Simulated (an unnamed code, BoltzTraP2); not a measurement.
**Rb3SeF (invented, antiperovskite type): deformation potentials from strained cells**

What does a small strain do to the gap and valleys of Rb3SeF (invented, antiperovskite type)? The cell was relaxed beforehand at this level; its volume lies 23.4 % under that of the starting entry.

Main program and level: unnamed code; DFT PBEsol, scalar-relativistic, plane waves, PAW.

## Step 1: Starting point

Symmetry: Pm-3m, No. 221, cubic system. Conventional cell: a = 6.404 Å, b = 6.404 Å, c = 6.404 Å, α = 90.00°, β = 90.00°, γ = 90.00°. Nearest to F lie 12 Rb at 4.53 Å. Se has 6 Rb at 3.20 Å nearest. Nearest to Rb lie 2 Se at 3.20 Å. Farther neighbours and most contacts between anions are not listed.

## Step 2: Tight relaxation

The runs that follow take small differences, which need a base closer to rest than an ordinary relaxation gives.

File input.yaml:

```yaml
crystal:
  lattice:
    - [6.4041986386, 0.0, 0.0]
    - [0.0, 6.4041986386, 0.0]
    - [0.0, 0.0, 6.4041986386]
  atoms:
    - { symbol: F, position: [0.0, 0.0, 0.0] }
    - { symbol: Se, position: [0.5, 0.5, 0.5] }
    - { symbol: Rb, position: [0.5, 0.5, 0.0] }
    - { symbol: Rb, position: [0.5, 0.0, 0.5] }
    - { symbol: Rb, position: [0.0, 0.5, 0.5] }
kpoints:
  mp_grid: { grid: [4, 4, 4] }
hamiltonian:
  xc: pbesol
scf:
  occupations: { method: fixed }
output:
  forces: true
  stress: true
  eigenvalues: true
relax:
  adjacent_minimum: "off"
  f_tol: 0.001
  max_steps: 60
  cell: { stress_tol: 0.01 }
```

The run is started by

```bash
dft run input.yaml --threads 4 --pin off --max-ram 9216MiB --backend cpu --events-out ev --progress --plain --runs-dir out
```

Numbers of over 12 decimals in the logs are rounded to 6 here.

Log:

```text
Engine: dft, aarch64-unknown-linux-gnu
Pseudopotentials: kind: paw
Pseudopotential: F, paw, valence charge 7, recommended cutoff 420 eV (normal), F.paw
Pseudopotential: Se, paw, valence charge 16, recommended cutoff 420 eV (normal), Se.paw
Pseudopotential: Rb, paw, valence charge 9, recommended cutoff 420 eV (normal), Rb.paw
Functional definition: PBEsol
  exchange = pbesol_x
[...]
cell:  # Å, volume = 262.6603 Å³
    - [6.4041986386, 0.0, 0.0]
    - [0.0, 6.4041986386, 0.0]
    - [0.0, 0.0, 6.4041986386]
  atoms:
    - { symbol: F, position: [0.0, 0.0, 0.0] }
    - { symbol: Se, position: [0.5, 0.5, 0.5] }
    - { symbol: Rb, position: [0.5, 0.5, 0.0] }
    - { symbol: Rb, position: [0.5, 0.0, 0.5] }
    - { symbol: Rb, position: [0.0, 0.5, 0.5] }
[key lines of the parts left out:]
SCF converged after 7 iterations
Free energy (F): -15878.938967 eV
Fermi energy:    1.163890 eV
P = ⅓ Tr σ = -0.0057 GPa (-0.057 kbar)
```

It took 3.1 s on 4 threads of Arm Neoverse V2, shared host; peak memory 0.58 GiB.

Little changed from the start: no atom moved by 0.005 Å and no cell edge by 0.1 %.

Numbers from this step:

| Item | Value |
| --- | --- |
| free energy | -15878.9390 eV |
| pressure | -0.005741 GPa |
| energy per atom | -3175.7878 eV |
| volume per atom | 52.53 Å³ |
| VBM k | 0, 0, 0 |
| CBM k | 0, 0, 0 |
| gap on the ground-state mesh | 1.592 eV |
| direct gap on the ground-state mesh | 1.592 eV |

## Step 3: Curvature at the band edges

Central differences along 13 directions give the curvature at each extremum. Two step lengths are used, which the caption names.

input.yaml, the sections that differ from step 2:

```yaml
scf:
  occupations: { method: gaussian, width: 0.01 }
  n_extra_bands: 11
output:
  eigenvalues: true
  eigenstates:
    kpoints:
      - [0.0, 0.0, 0.0]
      - [0.008154079, 0.0, 0.0]
      - [0.0, 0.008154079, 0.0]
      - [0.0, 0.0, 0.008154079]
      - [0.005765805, 0.005765805, 0.0]
      - [0.005765805, -0.005765805, 0.0]
      - [0.005765805, 0.0, 0.005765805]
      - [0.005765805, 0.0, -0.005765805]
      [... 98 more points cut here ...]
checkpoint:
  read: start.run
  write: ck
  compress: false
  write_wavefunctions: false
  write_every: 100000
# crystal, kpoints, hamiltonian: as in step 2
# relax: removed
```

Log:

```text
Warning: checkpoint.read: basis.xc_grid differs: saved 2, current 1 (points along each axis for each point of the dense box; where the key is left out runs that use forces, runs that use the stress, dielectric runs by a finite field, finite-displacement phonons, runs of phonons.displacement_patterns under a GGA or a meta-GGA, phonons by method: dfpt, dielectric runs by the response, runs on support functions, runs on [...]
[...]
--- Band table (eV; the first three rows and the last of 10) ---
  k-point 0: bands = [... 21 lower, 0.5384, 1.1638, 1.1638, 1.1638, 2.7538, 5.0466, 5.0466, 5.3591, ... 7 higher]
  k-point 1: bands = [... 21 lower, 0.5384, 0.6844, 1.1189, 1.1189, 3.1500, 4.8770, 5.3671, 5.4491, ... 7 higher]
  k-point 2: bands = [... 21 lower, 0.5387, 0.5387, 1.0757, 1.0757, 3.8637, 4.1871, 5.5572, 5.7242, ... 7 higher]
  k-point 9: bands = [... 21 lower, 0.1507, 0.5247, 0.5247, 0.5247, 5.1706, 5.6660, 5.6660, 5.6660, ... 7 higher]
[key lines of the parts left out:]
SCF converged after 2 iterations
Free energy (F): -15878.939425 eV
Fermi energy:    1.958826 eV
```

It took 13 s on 4 threads; peak memory 0.77 GiB.

Numbers from this step:

```
free energy                         : -15878.9394 eV
energy per atom                     : -3175.7879 eV
gap                                 : 1.59 eV
gap on the ground-state mesh        : 1.590 eV
direct gap on the ground-state mesh : 1.590 eV
least direct gap at the extrema     : 1.59 eV
```

Principal masses from central differences at 0.008 and 0.03 1/Å; none where several bands meet, where no mass tensor could be fitted or where the gap at the point is too small for a parabola. Band extrema:

```
      band  point  k1  k2  k3  valleys in the zone  degeneracy  E - E_VBM (eV)  direct gap there (eV)  m1 (m_e)  m2 (m_e)  m3 (m_e)  DOS mass of one valley (m_e)  conductivity mass (m_e)  non-parabolicity (1/eV)
conduction      Γ   0   0   0                    1           1            1.59                   1.59      0.47      0.47      0.47                          0.47                     0.47                        -
   valence      Γ   0   0   0                    1           3               0                   1.59         -         -         -                             -                        -                        -
```

The refined gap is 1.590 eV, within a few meV of the value on the ground-state mesh. The valence top is threefold here, which spin–orbit coupling would split.

## Step 4: Strained cell: uniform, +0.5 %

Uniform scaling of the cell gives the volume potentials and the stiffness against it.

The cell differs from the one that the last finished run ended in (a 6.404 → 6.436 Å, b 6.404 → 6.436 Å, c 6.404 → 6.436 Å).

File input.yaml:

```yaml
crystal:
  lattice:
    - [6.4362196318, 0.0, 0.0]
    - [0.0, 6.4362196318, 0.0]
    - [0.0, 0.0, 6.4362196318]
  atoms:
    - { symbol: F, position: [0.0, 0.0, 0.0] }
    - { symbol: Se, position: [0.5, 0.5, 0.5] }
    - { symbol: Rb, position: [0.5, 0.5, 0.0] }
    - { symbol: Rb, position: [0.5, 0.0, 0.5] }
    - { symbol: Rb, position: [0.0, 0.5, 0.5] }
kpoints:
  mp_grid: { grid: [4, 4, 4] }
hamiltonian:
  xc: pbesol
scf:
  occupations: { method: gaussian, width: 0.01 }
  n_extra_bands: 9
output:
  forces: true
  stress: true
  eigenvalues: true
  eigenstates: { kpoints: [[0.0, 0.0, 0.0], [0.0, 0.0, 0.0]] }
  write_potential: true
  volumetric_format: npy
```

Log:

```text
[...]
Crystal: 5 atoms, lattice volume = 266.620 Å³
Basis set: ecut = 420 eV, 5185 PW (Γ), exchange–correlation on 90×90×90 points (8 copies of the dense FFT grid, shifted against one another)
Bands: 34, of which v1, the nominal top of the filled ones, is band 25 counted from 1 (24 counted from 0)
Symmetry: 48 space group operations
[...]
k-points: 10 of 64
[...]
k-point 0: bands = [... 21 lower, 0.4957, 1.0774, 1.0774, 1.0774, 2.6799, 4.9691, 4.9691, 5.2897, ... 5 higher]
  k-point 1: bands = [... 21 lower, 0.4960, 0.6134, 1.0342, 1.0342, 3.0715, 4.7942, 5.2861, 5.3788, ... 5 higher]
  k-point 2: bands = [... 21 lower, 0.4965, 0.4965, 0.9925, 0.9925, 3.7733, 4.1082, 5.4858, 5.6390, ... 5 higher]
  k-point 9: bands = [... 21 lower, 0.0963, 0.4824, 0.4824, 0.4824, 5.0998, 5.5668, 5.5668, 5.5668, ... 5 higher]
[key lines of the parts left out:]
SCF converged after 7 iterations
Free energy (F): -15878.936975 eV
Fermi energy:    1.878676 eV
P = ⅓ Tr σ = -0.1500 GPa (-1.500 kbar)
```

It took 2.2 s on 4 threads; peak memory 0.57 GiB; 7.9 s of CPU time.

From the run's Fermi level; bands 1 to 25 are filled. Levels at the listed points:

```
k1  k2  k3  band 23 (eV)  band 24 (eV)  band 25 (eV)  band 26 (eV)  band 27 (eV)  band 28 (eV)
 0   0   0       -0.8012       -0.8012       -0.8012        0.8012          3.09          3.09
 0   0   0       -0.8012       -0.8012       -0.8012        0.8012          3.09          3.09
```

The pressure is -0.15 GPa.

The run ends at a pressure of -0.15 GPa.

## Step 5: Strained cell: uniform, -0.5 %

The opposite sign, so that central differences cancel the even orders.

The cell differs from the one that the last finished run ended in (a 6.436 → 6.372 Å, b 6.436 → 6.372 Å, c 6.436 → 6.372 Å).

Edit input.yaml of step 4 so:

```diff
@@ -2,5 +2,5 @@
   lattice:
-    - [6.4362196318, 0.0, 0.0]
-    - [0.0, 6.4362196318, 0.0]
-    - [0.0, 0.0, 6.4362196318]
+    - [6.3721776454, 0.0, 0.0]
+    - [0.0, 6.3721776454, 0.0]
+    - [0.0, 0.0, 6.3721776454]
   atoms:
```

Log:

```text
[...]
Crystal: 5 atoms, lattice volume = 258.740 Å³
Basis set: ecut = 420 eV, 5041 PW (Γ), exchange–correlation on 90×90×90 points (8 copies of the dense FFT grid, shifted against one another)
Bands: 34, of which v1, the nominal top of the filled ones, is band 25 counted from 1 (24 counted from 0)
Symmetry: 48 space group operations
[...]
k-points: 10 of 64
[...]
k-point 0: bands = [... 21 lower, 0.5834, 1.2531, 1.2531, 1.2531, 2.8348, 5.1357, 5.1357, 5.4297, ... 5 higher]
  k-point 1: bands = [... 21 lower, 0.5832, 0.7583, 1.2064, 1.2064, 3.2355, 4.9704, 5.4602, 5.5207, ... 5 higher]
  k-point 2: bands = [... 21 lower, 0.5830, 0.5830, 1.1616, 1.1616, 3.9609, 4.2753, 5.6299, 5.8111, ... 5 higher]
  k-point 9: bands = [... 21 lower, 0.2067, 0.5689, 0.5689, 0.5689, 5.2436, 5.7771, 5.7771, 5.7771, ... 5 higher]
[key lines of the parts left out:]
SCF converged after 7 iterations
Free energy (F): -15878.937354 eV
Fermi energy:    2.044010 eV
P = ⅓ Tr σ = 0.1488 GPa (1.488 kbar)
```

Elapsed: 2.1 s, on 4 threads; peak memory 0.57 GiB; 7.6 s of CPU time.

From the run's Fermi level; bands 1 to 25 are filled. Levels at the listed points:

```
k1  k2  k3  band 23 (eV)  band 24 (eV)  band 25 (eV)  band 26 (eV)  band 27 (eV)  band 28 (eV)
 0   0   0       -0.7909       -0.7909       -0.7909        0.7908         3.092         3.092
 0   0   0       -0.7909       -0.7909       -0.7909        0.7908         3.092         3.092
```

The pressure is 0.15 GPa.

The run ends at a pressure of 0.15 GPa.

## Step 6: Strained cell: along z, +0.5 %

A stretch along z lowers the symmetry: it can split degenerate edges and shift valleys on the z axis against those on x and y.

The cell differs from the one that the last finished run ended in (a 6.372 → 6.404 Å, b 6.372 → 6.404 Å, c 6.372 → 6.436 Å).

Edit input.yaml of step 5 so:

```diff
@@ -2,5 +2,5 @@
   lattice:
-    - [6.3721776454, 0.0, 0.0]
-    - [0.0, 6.3721776454, 0.0]
-    - [0.0, 0.0, 6.3721776454]
+    - [6.4041986386, 0.0, 0.0]
+    - [0.0, 6.4041986386, 0.0]
+    - [0.0, 0.0, 6.4362196318]
   atoms:
```

Log:

```text
[...]
Crystal: 5 atoms, lattice volume = 263.974 Å³
Basis set: ecut = 420 eV, 5153 PW (Γ), exchange–correlation on 90×90×90 points (8 copies of the dense FFT grid, shifted against one another)
Bands: 34, of which v1, the nominal top of the filled ones, is band 25 counted from 1 (24 counted from 0)
Symmetry: 16 space group operations
[...]
k-points: 18 of 64
[...]
k-point 0: bands = [... 21 lower, 0.5248, 1.1208, 1.1420, 1.1420, 2.7309, 5.0124, 5.0359, 5.3346, ... 5 higher]
  k-point 1: bands = [... 21 lower, 0.5248, 0.6565, 1.0989, 1.0989, 3.1238, 4.8422, 5.3526, 5.4262, ... 5 higher]
  k-point 2: bands = [... 21 lower, 0.5252, 0.5252, 1.0574, 1.0574, 3.8257, 4.1624, 5.5309, 5.6976, ... 5 higher]
  k-point 17: bands = [... 21 lower, 0.1341, 0.5107, 0.5107, 0.5109, 5.1472, 5.6299, 5.6390, 5.6390, ... 5 higher]
[key lines of the parts left out:]
SCF converged after 7 iterations
Free energy (F): -15878.938349 eV
Fermi energy:    1.936446 eV
P = ⅓ Tr σ = -0.0544 GPa (-0.544 kbar)
```

Run time: 3.4 s. Hardware: 4 threads; peak memory 0.6 GiB.

From the run's Fermi level; bands 1 to 25 are filled. Levels at the listed points:

| k1 | k2 | k3 | band 23 (eV) | band 24 (eV) | band 25 (eV) | band 26 (eV) | band 27 (eV) | band 28 (eV) |
| --- | --- | --- | --- | --- | --- | --- | --- | --- |
| 0 | 0 | 0 | -0.8156 | -0.7945 | -0.7945 | 0.7944 | 3.076 | 3.099 |
| 0 | 0 | 0 | -0.8156 | -0.7945 | -0.7945 | 0.7944 | 3.076 | 3.099 |

At this level the gap is 1.59 eV on the k-mesh of the self-consistent run, which can miss the band edges.

## Step 7: Strained cell: along z, -0.5 %

The opposite sign, so that central differences cancel the even orders.

The cell differs from the one that the last finished run ended in (c 6.436 → 6.372 Å).

Edit input.yaml of step 6 so:

```diff
@@ -4,3 +4,3 @@
     - [0.0, 6.4041986386, 0.0]
-    - [0.0, 0.0, 6.4362196318]
+    - [0.0, 0.0, 6.3721776454]
   atoms:
```

Log:

```text
[...]
Crystal: 5 atoms, lattice volume = 261.347 Å³
Basis set: ecut = 420 eV, 5113 PW (Γ), exchange–correlation on 90×90×90 points (8 copies of the dense FFT grid, shifted against one another)
Bands: 34, of which v1, the nominal top of the filled ones, is band 25 counted from 1 (24 counted from 0)
Symmetry: 16 space group operations
[...]
k-points: 18 of 64
[...]
k-point 0: bands = [... 21 lower, 0.5543, 1.1861, 1.1861, 1.2083, 2.7825, 5.0679, 5.0915, 5.3797, ... 5 higher]
  k-point 1: bands = [... 21 lower, 0.5533, 0.7136, 1.1392, 1.1392, 3.1819, 4.9215, 5.3926, 5.4722, ... 5 higher]
  k-point 2: bands = [... 21 lower, 0.5536, 0.5536, 1.0943, 1.0943, 3.9073, 4.2198, 5.5837, 5.7512, ... 5 higher]
  k-point 17: bands = [... 21 lower, 0.1700, 0.5395, 0.5399, 0.5399, 5.1951, 5.7031, 5.7031, 5.7122, ... 5 higher]
[key lines of the parts left out:]
SCF converged after 7 iterations
Free energy (F): -15878.938432 eV
Fermi energy:    1.995410 eV
P = ⅓ Tr σ = 0.0451 GPa (0.451 kbar)
```

Wall time 3.3 s (4 threads); peak memory 0.6 GiB.

From the run's Fermi level; bands 1 to 25 are filled. Levels at the listed points:

```
k1  k2  k3  band 23 (eV)  band 24 (eV)  band 25 (eV)  band 26 (eV)  band 27 (eV)  band 28 (eV)
 0   0   0       -0.8093       -0.8093       -0.7871        0.7871         3.072         3.096
 0   0   0       -0.8093       -0.8093       -0.7871        0.7871         3.072         3.096
```

The run ends at a pressure of 0.05 GPa.

## Step 8: Strained cell: shear along [111], +0.5 %

A shear along [111] gives the trigonal potential and C44.

The cell differs from the one that the last finished run ended in (c 6.372 → 6.404 Å, α 90.0 → 89.4°, β 90.0 → 89.4°, γ 90.0 → 89.4°).

Edit input.yaml of step 7 so:

```diff
@@ -2,5 +2,5 @@
   lattice:
-    - [6.4041986386, 0.0, 0.0]
-    - [0.0, 6.4041986386, 0.0]
-    - [0.0, 0.0, 6.3721776454]
+    - [6.4041986386, 0.0320209932, 0.0320209932]
+    - [0.0320209932, 6.4041986386, 0.0320209932]
+    - [0.0320209932, 0.0320209932, 6.4041986386]
   atoms:
```

Log:

```text
[...]
Crystal: 5 atoms, lattice volume = 262.641 Å³
Basis set: ecut = 420 eV, 5119 PW (Γ), exchange–correlation on 90×90×90 points (8 copies of the dense FFT grid, shifted against one another)
Bands: 34, of which v1, the nominal top of the filled ones, is band 25 counted from 1 (24 counted from 0)
Symmetry: 12 space group operations
[...]
k-points: 13 of 64
[...]
k-point 0: bands = [... 21 lower, 0.5402, 1.1638, 1.1649, 1.1649, 2.7564, 5.0514, 5.0514, 5.3316, ... 5 higher]
  k-point 1: bands = [... 21 lower, 0.5396, 0.6852, 1.1194, 1.1197, 3.1526, 4.8813, 5.3721, 5.4454, ... 5 higher]
  k-point 2: bands = [... 21 lower, 0.5394, 0.5397, 1.0764, 1.0764, 3.8661, 4.1909, 5.5560, 5.7069, ... 5 higher]
  k-point 12: bands = [... 21 lower, 0.1598, 0.5253, 0.5256, 0.5256, 5.1711, 5.6268, 5.6409, 5.6930, ... 5 higher]
[key lines of the parts left out:]
SCF converged after 8 iterations
Free energy (F): -15878.938491 eV
Fermi energy:    1.960634 eV
P = ⅓ Tr σ = -0.0064 GPa (-0.064 kbar)
```

Elapsed: 3 s, on 4 threads; peak memory 0.58 GiB; 11 s of CPU time.

From the run's Fermi level; bands 1 to 25 are filled. Levels at the listed points:

| k1 | k2 | k3 | band 23 (eV) | band 24 (eV) | band 25 (eV) | band 26 (eV) | band 27 (eV) | band 28 (eV) |
| --- | --- | --- | --- | --- | --- | --- | --- | --- |
| 0 | 0 | 0 | -0.7968 | -0.7958 | -0.7958 | 0.7957 | 3.091 | 3.091 |
| 0 | 0 | 0 | -0.7968 | -0.7958 | -0.7958 | 0.7957 | 3.091 | 3.091 |

The run ends at a pressure of -0.01 GPa.

(Part 1 of 2 ends here.)

[Launcher and loader lines and one remark on files are left out of these logs.]

[Logs are printed without paths, hosts, clocks, repeated set-up lines and the standing remarks that a program may print on its own settings, such as how far it seeks lower states.]

[Hosts, paths, dates, database ids (printed as entryN), source tags and the programs' standing remarks are cut or masked in the printed files.]
